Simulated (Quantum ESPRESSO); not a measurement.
# Changing the functional: LDA, PseudoDojo norm-conserving against PBE, 14 surfaces

How far does the work function move when only the functional, its files and their cutoffs are swapped on fixed atoms, and is the shift the same for all surfaces?

How it was computed: Quantum ESPRESSO 7.5 (pw.x, pp.x): slabs at the tabulated lattice constant, outer layers relaxed under PBE by the unnamed code (PAW) or by pw.x, 16 to 19 Å of vacuum, cold smearing of 0.02 Ry, SCF threshold 1e-7 Ry, k-spacings of 0.17 to 0.35 Å⁻¹ (2π included); slabs of magnetic metals were started with moments, and † marks those that keep one. The work function is the vacuum level of the electrostatic potential less the Fermi level. Covered slabs use open boundaries (ESM, bc1). The reference is PBE with GBRV ultrasoft files; atoms and mesh stay.

The runs side by side:

| surface | PBE, GBRV (eV) | LDA, PseudoDojo norm-conserving (eV) | shift (eV) | cutoff (Ry), new and old | CPU time, new over old |
| --- | --- | --- | --- | --- | --- |
| Ag(100), 7 layers | 4.38 | 4.78 | +0.41 | 74, 40 | 1.9 |
| Nb(100), 5 layers + Au on bridge | 4.40 | 4.78 | +0.38 | 74, 40 | 3.5 |
| Sc(0001), 4 layers + Pt on fcc | 4.52 | 4.93 | +0.41 | 76, 40 | 1.2 |
| Fe(100), 5 layers + S on hollow † | 4.64 | 4.91 | +0.27 | 82, 40 | 1.9 |
| Fe(110), 5 layers † | 4.73 | 5.02 | +0.30 | 82, 40 | 3.1 |
| V(110), 5 layers | 4.74 | 4.96 | +0.22 | 76, 40 | 3.8 |
| Co(0001), 6 layers † | 4.93 | 5.27 | +0.34 | 84, 40 | 1.8 |
| Ni(111), 5 layers † | 5.04 | 5.44 | +0.40 | 90, 40 | 1.7 |
| Mo(100), 5 layers + Si on top | 5.10 | 5.24 | +0.14 | 72, 40 | 2.6 |
| Au(100), 7 layers | 5.10 | 5.52 | +0.42 | 64, 40 | 2.8 |
| Y(0001), 4 layers + B on top | 5.12 | 5.32 | +0.20 | 68, 40 | 2.0 |
| Be(0001), 4 layers + B on fcc | 5.19 | 5.35 | +0.16 | 76, 40 | 1.8 |
| W(100), 5 layers + Si on top | 5.22 | 5.36 | +0.14 | 62, 40 | 1.4 |
| Pt(110), 7 layers | 5.27 | 5.65 | +0.38 | 76, 40 | 2.3 |

**Reading.** The shift runs from +0.14 eV (Mo(100), 5 layers + Si on top) to +0.42 eV (Au(100), 7 layers), with a median of +0.32 eV. It is not rigid: the spread is 0.28 eV. The new level costs 2.0 times the reference's CPU time in the median.

Caveats: Rows were grouped by their PBE work function; over all 31 surfaces run at this level the shift spans +0.04 to +0.42 eV. Runs that ended in another magnetic state than the reference are left out. Levels carry 0.01 to 0.02 eV of SCF slack. CPU times come from shared hosts of several kinds and are rough.

Wall times in the study that this comes from, which may hold more runs than are used here, on shared hosts:

| program | run | level | formula | atoms | k-mesh | cutoff | hardware | runs | wall time |
| --- | --- | --- | --- | --- | --- | --- | --- | --- | --- |
| Quantum ESPRESSO's pw.x | SCF | PBE | Ag | 7 | 8×8×1 | 40 Ry | 4 MPI ranks of Intel Xeon Platinum 8559C (Emerald Rapids) | 1 | 42 s |
| Quantum ESPRESSO's pp.x | post-processing | PBE | Ag | 7 | – | – | 4 MPI ranks of Intel Xeon Platinum 8559C (Emerald Rapids) | 1 | 1.1 s |
| Quantum ESPRESSO's pw.x | SCF | LDA | Ag | 7 | 8×8×1 | 74 Ry | 4 MPI ranks of Intel Xeon Platinum 8559C (Emerald Rapids) | 1 | 80 s |
| Quantum ESPRESSO's pp.x | post-processing | LDA | Ag | 7 | – | – | 4 MPI ranks of Intel Xeon Platinum 8559C (Emerald Rapids) | 1 | 1.3 s |
| Quantum ESPRESSO's pw.x | SCF | PBE | Nb5Au; Au | 6 to 7 | 8×8×1 | 40 Ry | 4 MPI ranks of Arm Neoverse V1 | 3 | 54 s to 4 min each |
| Quantum ESPRESSO's pp.x | post-processing | PBE | Nb5Au; Au | 6 to 7 | – | – | 4 MPI ranks of Arm Neoverse V1 | 2 | 0.94 to 1.2 s each |
| Quantum ESPRESSO's pw.x | SCF | LDA | Nb5Au; Au | 6 to 7 | 8×8×1 | 64 Ry to 74 Ry | 4 MPI ranks of Arm Neoverse V1 | 2 | 2.5 to 14 min each |
| Quantum ESPRESSO's pw.x | SCF | PBE | various | 5 to 6 | 8×8×1 to 12×12×1 | 40 Ry | 4 MPI ranks of Arm Neoverse V2 | 7 | 50 s to 8.7 min each |
| Quantum ESPRESSO's pp.x | post-processing | PBE | various | 5 to 6 | – | – | 4 MPI ranks of Arm Neoverse V2 | 5 | 0.76 to 1.1 s each |
| Quantum ESPRESSO's pw.x | SCF | LDA | various | 5 to 6 | 8×8×1 to 12×12×1 | 62 Ry to 76 Ry | 4 MPI ranks of Arm Neoverse V2 | 4 | 3 to 7.1 min each |
| Quantum ESPRESSO's pw.x | SCF | PBE, spin-polarised | Fe5S | 6 | 8×8×1 | 40 Ry | 4 MPI ranks of Arm Neoverse N1 | 2 | 8.8 to 16 min each |
| Quantum ESPRESSO's pp.x | post-processing | PBE | Fe5S | 6 | – | – | 4 MPI ranks of Arm Neoverse N1 | 1 | 1.5 s |
| Quantum ESPRESSO's pw.x | SCF | LDA, spin-polarised | Fe5S | 6 | 8×8×1 | 82 Ry | 4 MPI ranks of Arm Neoverse N1 | 1 | 17 min |
| Quantum ESPRESSO's pw.x | SCF | PBE, spin-polarised | Fe | 5 | 12×12×1 | 40 Ry | 4 MPI ranks of Arm Neoverse V2 | 1 | 1.8 min |
| Quantum ESPRESSO's pw.x | SCF | LDA, spin-polarised | Fe | 5 | 12×12×1 | 82 Ry | 4 MPI ranks of Arm Neoverse V2 | 1 | 5.6 min |
| Quantum ESPRESSO's pp.x | post-processing | LDA | Fe; V | 5 | – | – | 4 MPI ranks of Arm Neoverse V2 | 2 | 0.7 s each |
| Quantum ESPRESSO's pw.x | SCF | PBE, spin-polarised | Co; Ni | 5 to 6 | 12×12×1 | 40 Ry | 8 MPI ranks of Arm Neoverse V2 | 2 | 53 to 67 s each |
| Quantum ESPRESSO's pp.x | post-processing | PBE | Co; Ni; Pt | 5 to 7 | – | – | 8 MPI ranks of Arm Neoverse V2 | 3 | 0.75 to 0.79 s each |
| Quantum ESPRESSO's pw.x | SCF | LDA, spin-polarised | Co; Ni | 5 to 6 | 12×12×1 | 84 Ry to 90 Ry | 8 MPI ranks of Arm Neoverse V2 | 2 | 90 s to 2.1 min each |
| Quantum ESPRESSO's pp.x | post-processing | LDA | Co; Ni; Pt | 5 to 7 | – | – | 8 MPI ranks of Arm Neoverse V2 | 3 | 0.73 to 0.75 s each |
| Quantum ESPRESSO's pp.x | post-processing | LDA | Au | 7 | – | – | 4 MPI ranks of Arm Neoverse V1 | 1 | 0.75 s |
| Quantum ESPRESSO's pw.x | SCF | PBE | Y4B | 5 | 6×6×1 | 40 Ry | 2 MPI ranks of Arm Neoverse N1 | 2 | 4 to 4.1 min each |
| Quantum ESPRESSO's pp.x | post-processing | PBE | Y4B | 5 | – | – | 2 MPI ranks of Arm Neoverse N1 | 1 | 1.6 s |
| Quantum ESPRESSO's pw.x | SCF | LDA | Y4B | 5 | 6×6×1 | 68 Ry | 2 MPI ranks of Arm Neoverse N1 | 1 | 8.2 min |
| Quantum ESPRESSO's pw.x | SCF | PBE | Be4B | 5 | 12×12×1 | 40 Ry | 2 MPI ranks of Arm Neoverse V2 | 2 | 24 to 45 s each |
| Quantum ESPRESSO's pp.x | post-processing | PBE | Be4B | 5 | – | – | 2 MPI ranks of Arm Neoverse V2 | 1 | 0.8 s |
| Quantum ESPRESSO's pw.x | SCF | LDA | Be4B | 5 | 12×12×1 | 76 Ry | 2 MPI ranks of Arm Neoverse V2 | 1 | 44 s |
| Quantum ESPRESSO's pw.x | SCF | PBE | Pt | 7 | 8×10×1 | 40 Ry | 8 MPI ranks of Arm Neoverse V2 | 1 | 56 s |
| Quantum ESPRESSO's pw.x | SCF | LDA | Pt | 7 | 8×10×1 | 76 Ry | 8 MPI ranks of Arm Neoverse V2 | 1 | 2.1 min |

Each time is that of one step. Some steps read the files of earlier runs, which need not all be listed here.
